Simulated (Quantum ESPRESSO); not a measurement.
# 1T-VS2, 1 layer: cutoff convergence, part 3 of 5

Wanted: the cheapest sound input for 1T-VS2, 1 layer, from a series that sets result against time.

Quantum ESPRESSO 7.5; plane-wave DFT, PBE, GBRV ultrasoft pseudopotentials.

So far. Step 3 (SCF with pw.x: ecutwfc 50 Ry, ecutrho 250 Ry): Counted from each run's own zero (the Fermi level), the vacuum level differs from the first run's by -7 meV. Step 4 (Self-consistent run: ecutwfc 40 Ry, ecutrho 200 Ry): Counted from each run's own zero (the Fermi level), the vacuum level differs from the first run's by -5 meV.

**5. Ground state: ecutwfc 34 Ry, ecutrho 170 Ry**

Contents of c3.in:

```
&control
  prefix = 'c3'
  outdir = './out'
  pseudo_dir = './pseudo'
  calculation = 'scf'
  tprnfor = .true.
/
&system
  ibrav = 0
  nat = 3
  ntyp = 2
  ecutwfc = 34
  ecutrho = 170
  occupations = 'smearing'
  smearing = 'fd'
  degauss = 0.004
  assume_isolated = 'esm'
  esm_bc = 'bc1'
  nspin = 2
  starting_magnetization(2) = 0.17
/
&electrons
  conv_thr = 1e-07
  mixing_beta = 0.4
  electron_maxstep = 120
  mixing_mode = 'local-TF'
/
ATOMIC_SPECIES
  S   32.0600  s_pbe_v1.4.uspp.F.UPF
  V   50.9415  v_pbe_v1.4.uspp.F.UPF
CELL_PARAMETERS angstrom
  3.17000000000000 0.00000000000000 0.00000000000000
  -1.58500000000000 2.74530052999667 0.00000000000000
  0.00000000000000 0.00000000000000 20.24849236826357
ATOMIC_POSITIONS crystal
  S   0.666666666667 0.333333333333 -0.080215660237
  V   0.000000000000 0.000000000000 0.000000000000
  S   0.333333333333 0.666666666667 0.080215660237
K_POINTS automatic
  12 12 1 0 0 0
```

Run with:

```
> OMP_NUM_THREADS=1 mpirun -n 4 pw.x -nk 4 -in c3.in > c3.out
```

The log of the run:

```text
[banner, memory and clock lines left out]
Program PWSCF v.7.5 starts
[...]
Message from routine setup:
[...]
number of electrons       =        25.00
     number of Kohn-Sham states=           17
     kinetic-energy cutoff     =      34.0000  Ry
     charge density cutoff     =     170.0000  Ry
[...]
number of k points=    19  Fermi-Dirac smearing, width (Ry)=  0.0040
[...]
Dense  grid:    44559 G-vectors     FFT dimensions: (  25,  25, 160)
[...]
negative rho (up, down):  1.672E-03 1.192E-03
     Starting wfcs are   18 randomized atomic wfcs
[...]
negative rho (up, down):  1.308E-03 1.603E-03
[...]
estimated scf accuracy    <       0.12858563 Ry
     total magnetization       =     0.92 Bohr mag/cell
     absolute magnetization    =     1.48 Bohr mag/cell
[...]
negative rho (up, down):  1.130E-03 1.846E-03
[...]
estimated scf accuracy    <       0.07079081 Ry
     total magnetization       =     0.89 Bohr mag/cell
     absolute magnetization    =     1.44 Bohr mag/cell
[...]
negative rho (up, down):  7.245E-04 2.529E-03
[...]
estimated scf accuracy    <       0.05019284 Ry
     total magnetization       =     0.84 Bohr mag/cell
     absolute magnetization    =     1.36 Bohr mag/cell
[...]
negative rho (up, down):  1.058E-03 2.129E-03
[...]
estimated scf accuracy    <       0.00700549 Ry
     total magnetization       =     0.63 Bohr mag/cell
     absolute magnetization    =     1.01 Bohr mag/cell
[...]
negative rho (up, down):  1.082E-03 2.085E-03
[...]
estimated scf accuracy    <       0.00282103 Ry
     total magnetization       =     0.65 Bohr mag/cell
     absolute magnetization    =     0.99 Bohr mag/cell
[...]
negative rho (up, down):  1.122E-03 2.066E-03
[...]
estimated scf accuracy    <       0.00191616 Ry
     total magnetization       =     0.66 Bohr mag/cell
     absolute magnetization    =     1.00 Bohr mag/cell
[...]
negative rho (up, down):  1.125E-03 2.063E-03
[...]
estimated scf accuracy    <       0.00195524 Ry
     total magnetization       =     0.59 Bohr mag/cell
     absolute magnetization    =     0.85 Bohr mag/cell
[...]
negative rho (up, down):  1.115E-03 2.069E-03
[...]
estimated scf accuracy    <       0.00197100 Ry
     total magnetization       =     0.58 Bohr mag/cell
     absolute magnetization    =     0.85 Bohr mag/cell
[...]
negative rho (up, down):  1.386E-03 1.989E-03
[...]
estimated scf accuracy    <       0.00421870 Ry
     total magnetization       =     0.60 Bohr mag/cell
     absolute magnetization    =     0.87 Bohr mag/cell
[...]
negative rho (up, down):  1.406E-03 1.978E-03
[...]
estimated scf accuracy    <       0.02209450 Ry
     total magnetization       =     0.42 Bohr mag/cell
     absolute magnetization    =     0.57 Bohr mag/cell
[...]
negative rho (up, down):  2.722E-03 3.497E-03
[...]
estimated scf accuracy    <       0.01914882 Ry
     total magnetization       =     0.41 Bohr mag/cell
     absolute magnetization    =     0.57 Bohr mag/cell
[...]
negative rho (up, down):  2.634E-03 3.422E-03
[...]
estimated scf accuracy    <       0.03585847 Ry
     total magnetization       =     0.53 Bohr mag/cell
     absolute magnetization    =     0.79 Bohr mag/cell
[...]
negative rho (up, down):  2.523E-03 3.297E-03
[...]
estimated scf accuracy    <       0.02623872 Ry
     total magnetization       =     0.50 Bohr mag/cell
     absolute magnetization    =     0.75 Bohr mag/cell
[...]
negative rho (up, down):  2.572E-03 3.351E-03
[...]
estimated scf accuracy    <       0.00776489 Ry
     total magnetization       =     0.47 Bohr mag/cell
     absolute magnetization    =     0.69 Bohr mag/cell
[...]
negative rho (up, down):  2.555E-03 3.179E-03
[...]
estimated scf accuracy    <       0.00893089 Ry
     total magnetization       =     0.47 Bohr mag/cell
     absolute magnetization    =     0.69 Bohr mag/cell
[...]
negative rho (up, down):  2.211E-03 2.816E-03
[...]
estimated scf accuracy    <       0.00049494 Ry
     total magnetization       =     0.41 Bohr mag/cell
     absolute magnetization    =     0.61 Bohr mag/cell
[...]
negative rho (up, down):  1.493E-03 2.195E-03
[...]
estimated scf accuracy    <       0.00294093 Ry
     total magnetization       =     0.41 Bohr mag/cell
     absolute magnetization    =     0.60 Bohr mag/cell
[...]
negative rho (up, down):  1.377E-03 2.101E-03
[...]
estimated scf accuracy    <       0.00046880 Ry
     total magnetization       =     0.44 Bohr mag/cell
     absolute magnetization    =     0.65 Bohr mag/cell
[...]
negative rho (up, down):  1.425E-03 2.102E-03
[...]
estimated scf accuracy    <       0.00022437 Ry
     total magnetization       =     0.46 Bohr mag/cell
     absolute magnetization    =     0.66 Bohr mag/cell
[...]
negative rho (up, down):  1.426E-03 2.084E-03
[...]
estimated scf accuracy    <       0.00014125 Ry
     total magnetization       =     0.45 Bohr mag/cell
     absolute magnetization    =     0.66 Bohr mag/cell
[...]
negative rho (up, down):  1.409E-03 2.063E-03
[...]
estimated scf accuracy    <       0.00009762 Ry
     total magnetization       =     0.45 Bohr mag/cell
     absolute magnetization    =     0.65 Bohr mag/cell
[...]
negative rho (up, down):  1.404E-03 2.058E-03
[...]
estimated scf accuracy    <       0.00004485 Ry
     total magnetization       =     0.45 Bohr mag/cell
     absolute magnetization    =     0.65 Bohr mag/cell
[...]
negative rho (up, down):  1.406E-03 2.062E-03
[...]
estimated scf accuracy    <       0.00002416 Ry
     total magnetization       =     0.45 Bohr mag/cell
     absolute magnetization    =     0.65 Bohr mag/cell
[...]
negative rho (up, down):  1.406E-03 2.064E-03
[...]
estimated scf accuracy    <       0.00002042 Ry
     total magnetization       =     0.45 Bohr mag/cell
     absolute magnetization    =     0.65 Bohr mag/cell
[...]
negative rho (up, down):  1.396E-03 2.050E-03
[...]
estimated scf accuracy    <       0.00001824 Ry
     total magnetization       =     0.45 Bohr mag/cell
     absolute magnetization    =     0.65 Bohr mag/cell
[...]
negative rho (up, down):  1.395E-03 2.048E-03
[...]
estimated scf accuracy    <       0.00000609 Ry
     total magnetization       =     0.45 Bohr mag/cell
     absolute magnetization    =     0.65 Bohr mag/cell
[...]
negative rho (up, down):  1.397E-03 2.051E-03
[...]
estimated scf accuracy    <       0.00000152 Ry
     total magnetization       =     0.45 Bohr mag/cell
     absolute magnetization    =     0.65 Bohr mag/cell
[...]
negative rho (up, down):  1.397E-03 2.052E-03
[...]
estimated scf accuracy    <       0.00000073 Ry
     total magnetization       =     0.45 Bohr mag/cell
     absolute magnetization    =     0.65 Bohr mag/cell
[...]
negative rho (up, down):  1.397E-03 2.054E-03
[...]
estimated scf accuracy    <       0.00000018 Ry
     total magnetization       =     0.45 Bohr mag/cell
     absolute magnetization    =     0.65 Bohr mag/cell
[...]
negative rho (up, down):  1.397E-03 2.055E-03
[...]
estimated scf accuracy    <       0.00000103 Ry
     total magnetization       =     0.45 Bohr mag/cell
     absolute magnetization    =     0.65 Bohr mag/cell
[...]
negative rho (up, down):  1.396E-03 2.054E-03
[...]
estimated scf accuracy    <       0.00000074 Ry
     total magnetization       =     0.45 Bohr mag/cell
     absolute magnetization    =     0.65 Bohr mag/cell
[...]
negative rho (up, down):  1.396E-03 2.055E-03
[...]
estimated scf accuracy    <       0.00000046 Ry
     total magnetization       =     0.45 Bohr mag/cell
     absolute magnetization    =     0.65 Bohr mag/cell
[...]
negative rho (up, down):  1.396E-03 2.056E-03
[...]
estimated scf accuracy    <       0.00000065 Ry
     total magnetization       =     0.45 Bohr mag/cell
     absolute magnetization    =     0.65 Bohr mag/cell
[...]
negative rho (up, down):  1.395E-03 2.055E-03
[...]
estimated scf accuracy    <       0.00000063 Ry
     total magnetization       =     0.45 Bohr mag/cell
     absolute magnetization    =     0.65 Bohr mag/cell
[...]
negative rho (up, down):  1.394E-03 2.053E-03
[...]
estimated scf accuracy    <       0.00000059 Ry
     total magnetization       =     0.45 Bohr mag/cell
     absolute magnetization    =     0.65 Bohr mag/cell
[...]
negative rho (up, down):  1.395E-03 2.056E-03
[...]
the Fermi energy is    -5.5172 ev
!    total energy              =    -193.43936506 Ry
     estimated scf accuracy    <       0.00000009 Ry
     smearing contrib. (-TS)   =      -0.00151961 Ry
     internal energy E=F+TS    =    -193.43784545 Ry
[...]
one-electron contribution =     605.96938600 Ry
     hartree contribution      =    -307.00884893 Ry
     xc contribution           =     -36.33363607 Ry
     ewald contribution        =    -456.06474645 Ry
     total magnetization       =     0.45 Bohr mag/cell
     absolute magnetization    =     0.65 Bohr mag/cell
     convergence has been achieved in  36 iterations
     negative rho (up, down):  1.395E-03 2.056E-03
[...]
Total force =     0.103288     Total SCF correction =     0.000828
[...]
```

It took 57 s on 4 MPI ranks of Arm Neoverse V2, shared host; peak memory 0.48 GiB.

This step gave:

```
free energy                                                    : -2631.8766 eV
energy at zero smearing                                        : -2631.8663 eV
Fermi energy                                                   : -5.517 eV
site moments                                                   : -0.0368, 0.4528, -0.0368 μB
vacuum line at the lower end of the cell, over the Fermi level : 5.517 eV
```

The program's own clock; routines nest. Time by routine:

| routine | wall time (s) | calls |
| --- | --- | --- |
| PWSCF | 56.02 | 1 |
| electrons | 54.91 | 1 |
| c_bands | 34.86 | 37 |
| cegterg | 31.27 | 370 |
| h_psi | 24.04 | 1731 |
| fftw | 20.73 | 42744 |
| vloc_psi | 20.16 | 1731 |
| sum_band | 8.32 | 37 |
| mix_rho | 7.51 | 37 |
| ffts | 3.94 | 4453 |
| calbec | 2.52 | 2141 |
| v_of_rho | 2.38 | 37 |
| add_vuspsi | 1.91 | 1731 |
| s_psi | 1.87 | 1731 |

Counted from each run's own zero (the Fermi level), the vacuum level differs from the first run's by -4 meV.

**6. SCF with pw.x: ecutwfc 28 Ry, ecutrho 140 Ry**

c4.in, as its differences from the input of step 5:

```diff
@@ -1,3 +1,3 @@
 &control
-  prefix = 'c3'
+  prefix = 'c4'
   outdir = './out'
@@ -11,4 +11,4 @@
   ntyp = 2
-  ecutwfc = 34
-  ecutrho = 170
+  ecutwfc = 28
+  ecutrho = 140
   occupations = 'smearing'
```

Run with:

```
> OMP_NUM_THREADS=1 mpirun -n 4 pw.x -nk 4 -in c4.in > c4.out
```

The log of the run:

```text
[banner, memory and clock lines left out]
Program PWSCF v.7.5 starts
[...]
Message from routine setup:
[...]
number of electrons       =        25.00
     number of Kohn-Sham states=           17
     kinetic-energy cutoff     =      28.0000  Ry
     charge density cutoff     =     140.0000  Ry
[...]
number of k points=    19  Fermi-Dirac smearing, width (Ry)=  0.0040
[...]
Dense  grid:    33313 G-vectors     FFT dimensions: (  24,  24, 150)
[...]
negative rho (up, down):  2.373E-03 1.689E-03
     Starting wfcs are   18 randomized atomic wfcs
[...]
negative rho (up, down):  1.740E-03 2.007E-03
[...]
estimated scf accuracy    <       0.15117051 Ry
     total magnetization       =     0.91 Bohr mag/cell
     absolute magnetization    =     1.46 Bohr mag/cell
[...]
negative rho (up, down):  1.453E-03 2.240E-03
[...]
estimated scf accuracy    <       0.08024455 Ry
     total magnetization       =     0.89 Bohr mag/cell
     absolute magnetization    =     1.45 Bohr mag/cell
[...]
negative rho (up, down):  1.033E-03 3.151E-03
[...]
estimated scf accuracy    <       0.05677177 Ry
     total magnetization       =     0.85 Bohr mag/cell
     absolute magnetization    =     1.37 Bohr mag/cell
[...]
negative rho (up, down):  1.291E-03 2.595E-03
[...]
estimated scf accuracy    <       0.00659137 Ry
     total magnetization       =     0.64 Bohr mag/cell
     absolute magnetization    =     1.04 Bohr mag/cell
[...]
negative rho (up, down):  1.360E-03 2.506E-03
[...]
estimated scf accuracy    <       0.00300595 Ry
     total magnetization       =     0.68 Bohr mag/cell
     absolute magnetization    =     1.06 Bohr mag/cell
[...]
negative rho (up, down):  1.472E-03 2.425E-03
[...]
estimated scf accuracy    <       0.00188207 Ry
     total magnetization       =     0.67 Bohr mag/cell
     absolute magnetization    =     1.01 Bohr mag/cell
[...]
negative rho (up, down):  1.547E-03 2.359E-03
[...]
estimated scf accuracy    <       0.00138979 Ry
     total magnetization       =     0.60 Bohr mag/cell
     absolute magnetization    =     0.87 Bohr mag/cell
[...]
negative rho (up, down):  2.766E-03 3.509E-03
[...]
estimated scf accuracy    <       0.00069775 Ry
     total magnetization       =     0.56 Bohr mag/cell
     absolute magnetization    =     0.81 Bohr mag/cell
[...]
negative rho (up, down):  2.399E-03 3.439E-03
[...]
estimated scf accuracy    <       0.00283028 Ry
     total magnetization       =     0.45 Bohr mag/cell
     absolute magnetization    =     0.64 Bohr mag/cell
[...]
negative rho (up, down):  2.328E-03 3.361E-03
[...]
estimated scf accuracy    <       0.00012507 Ry
     total magnetization       =     0.48 Bohr mag/cell
     absolute magnetization    =     0.70 Bohr mag/cell
[...]
negative rho (up, down):  2.848E-03 3.637E-03
[...]
estimated scf accuracy    <       0.00101994 Ry
     total magnetization       =     0.49 Bohr mag/cell
     absolute magnetization    =     0.71 Bohr mag/cell
[...]
negative rho (up, down):  2.353E-03 3.171E-03
[...]
estimated scf accuracy    <       0.00002377 Ry
     total magnetization       =     0.44 Bohr mag/cell
     absolute magnetization    =     0.63 Bohr mag/cell
[...]
negative rho (up, down):  2.057E-03 2.895E-03
[...]
estimated scf accuracy    <       0.00005648 Ry
     total magnetization       =     0.45 Bohr mag/cell
     absolute magnetization    =     0.65 Bohr mag/cell
[...]
negative rho (up, down):  2.003E-03 2.833E-03
[...]
estimated scf accuracy    <       0.00002130 Ry
     total magnetization       =     0.45 Bohr mag/cell
     absolute magnetization    =     0.65 Bohr mag/cell
[...]
negative rho (up, down):  1.993E-03 2.828E-03
[...]
estimated scf accuracy    <       0.00000068 Ry
     total magnetization       =     0.45 Bohr mag/cell
     absolute magnetization    =     0.64 Bohr mag/cell
[...]
negative rho (up, down):  1.981E-03 2.828E-03
[...]
estimated scf accuracy    <       0.00000194 Ry
     total magnetization       =     0.45 Bohr mag/cell
     absolute magnetization    =     0.64 Bohr mag/cell
[...]
negative rho (up, down):  1.978E-03 2.844E-03
[...]
estimated scf accuracy    <       0.00000044 Ry
     total magnetization       =     0.45 Bohr mag/cell
     absolute magnetization    =     0.65 Bohr mag/cell
[...]
negative rho (up, down):  1.972E-03 2.843E-03
[...]
estimated scf accuracy    <       0.00000305 Ry
     total magnetization       =     0.46 Bohr mag/cell
     absolute magnetization    =     0.66 Bohr mag/cell
[...]
negative rho (up, down):  1.963E-03 2.837E-03
[...]
estimated scf accuracy    <       0.00000284 Ry
     total magnetization       =     0.46 Bohr mag/cell
     absolute magnetization    =     0.67 Bohr mag/cell
[...]
negative rho (up, down):  1.965E-03 2.844E-03
[...]
estimated scf accuracy    <       0.00000038 Ry
     total magnetization       =     0.47 Bohr mag/cell
     absolute magnetization    =     0.67 Bohr mag/cell
[...]
negative rho (up, down):  1.979E-03 2.869E-03
[...]
estimated scf accuracy    <       0.00000022 Ry
     total magnetization       =     0.47 Bohr mag/cell
     absolute magnetization    =     0.67 Bohr mag/cell
[...]
negative rho (up, down):  1.967E-03 2.859E-03
[...]
the Fermi energy is    -5.5161 ev
!    total energy              =    -193.41880122 Ry
     estimated scf accuracy    <       0.00000008 Ry
     smearing contrib. (-TS)   =      -0.00150893 Ry
     internal energy E=F+TS    =    -193.41729229 Ry
[...]
one-electron contribution =     606.02637089 Ry
     hartree contribution      =    -307.05283269 Ry
     xc contribution           =     -36.32608403 Ry
     ewald contribution        =    -456.06474645 Ry
     total magnetization       =     0.48 Bohr mag/cell
     absolute magnetization    =     0.68 Bohr mag/cell
     convergence has been achieved in  22 iterations
     negative rho (up, down):  1.967E-03 2.859E-03
[...]
Total force =     0.103983     Total SCF correction =     0.000687
[...]
```

It took 31 s on 4 MPI ranks; peak memory 0.41 GiB; 2 min of CPU time.

Read from the output:

* free energy: -2631.5969 eV
* energy at zero smearing: -2631.5866 eV
* Fermi energy: -5.516 eV
* magnetization: 0.48 μB
* absolute magnetization: 0.68 μB
* site moments: -0.0379, 0.4757, -0.0379 μB
* vacuum line at the lower end of the cell, over the Fermi level: 5.516 eV
* vacuum line at the upper end of the cell, over the Fermi level: 5.516 eV

The program's own clock; routines nest. Time by routine:

| routine | wall time (s) | calls |
| --- | --- | --- |
| PWSCF | 30.05 | 1 |
| electrons | 29.03 | 1 |
| c_bands | 19.38 | 23 |
| cegterg | 17.17 | 230 |
| h_psi | 13.64 | 1296 |
| fftw | 12.07 | 29060 |
| vloc_psi | 11.8 | 1296 |
| sum_band | 3.94 | 23 |
| mix_rho | 3.66 | 23 |
| ffts | 2.34 | 2593 |
| v_of_rho | 1.27 | 23 |
| calbec | 1.17 | 1566 |
| add_vuspsi | 0.9 | 1296 |
| h_psi:calbec | 0.89 | 1296 |

Counted from each run's own zero (the Fermi level), the vacuum level differs from the first run's by -5 meV.

(Continued in part 4 of 5.)

[Logs are printed without paths, hosts, clocks, repeated set-up lines and the standing remarks that a program may print on its own settings, such as how far it seeks lower states.]

[Hosts, paths, dates, database ids (printed as entryN), source tags and the programs' standing remarks are cut or masked in the printed files.]

[Maps of the electrostatic potential energy from the unnamed code leave out the sawtooth potential of an applied field or a dipole correction, so their vacuum need not be flat; planar profiles and work functions include it.]
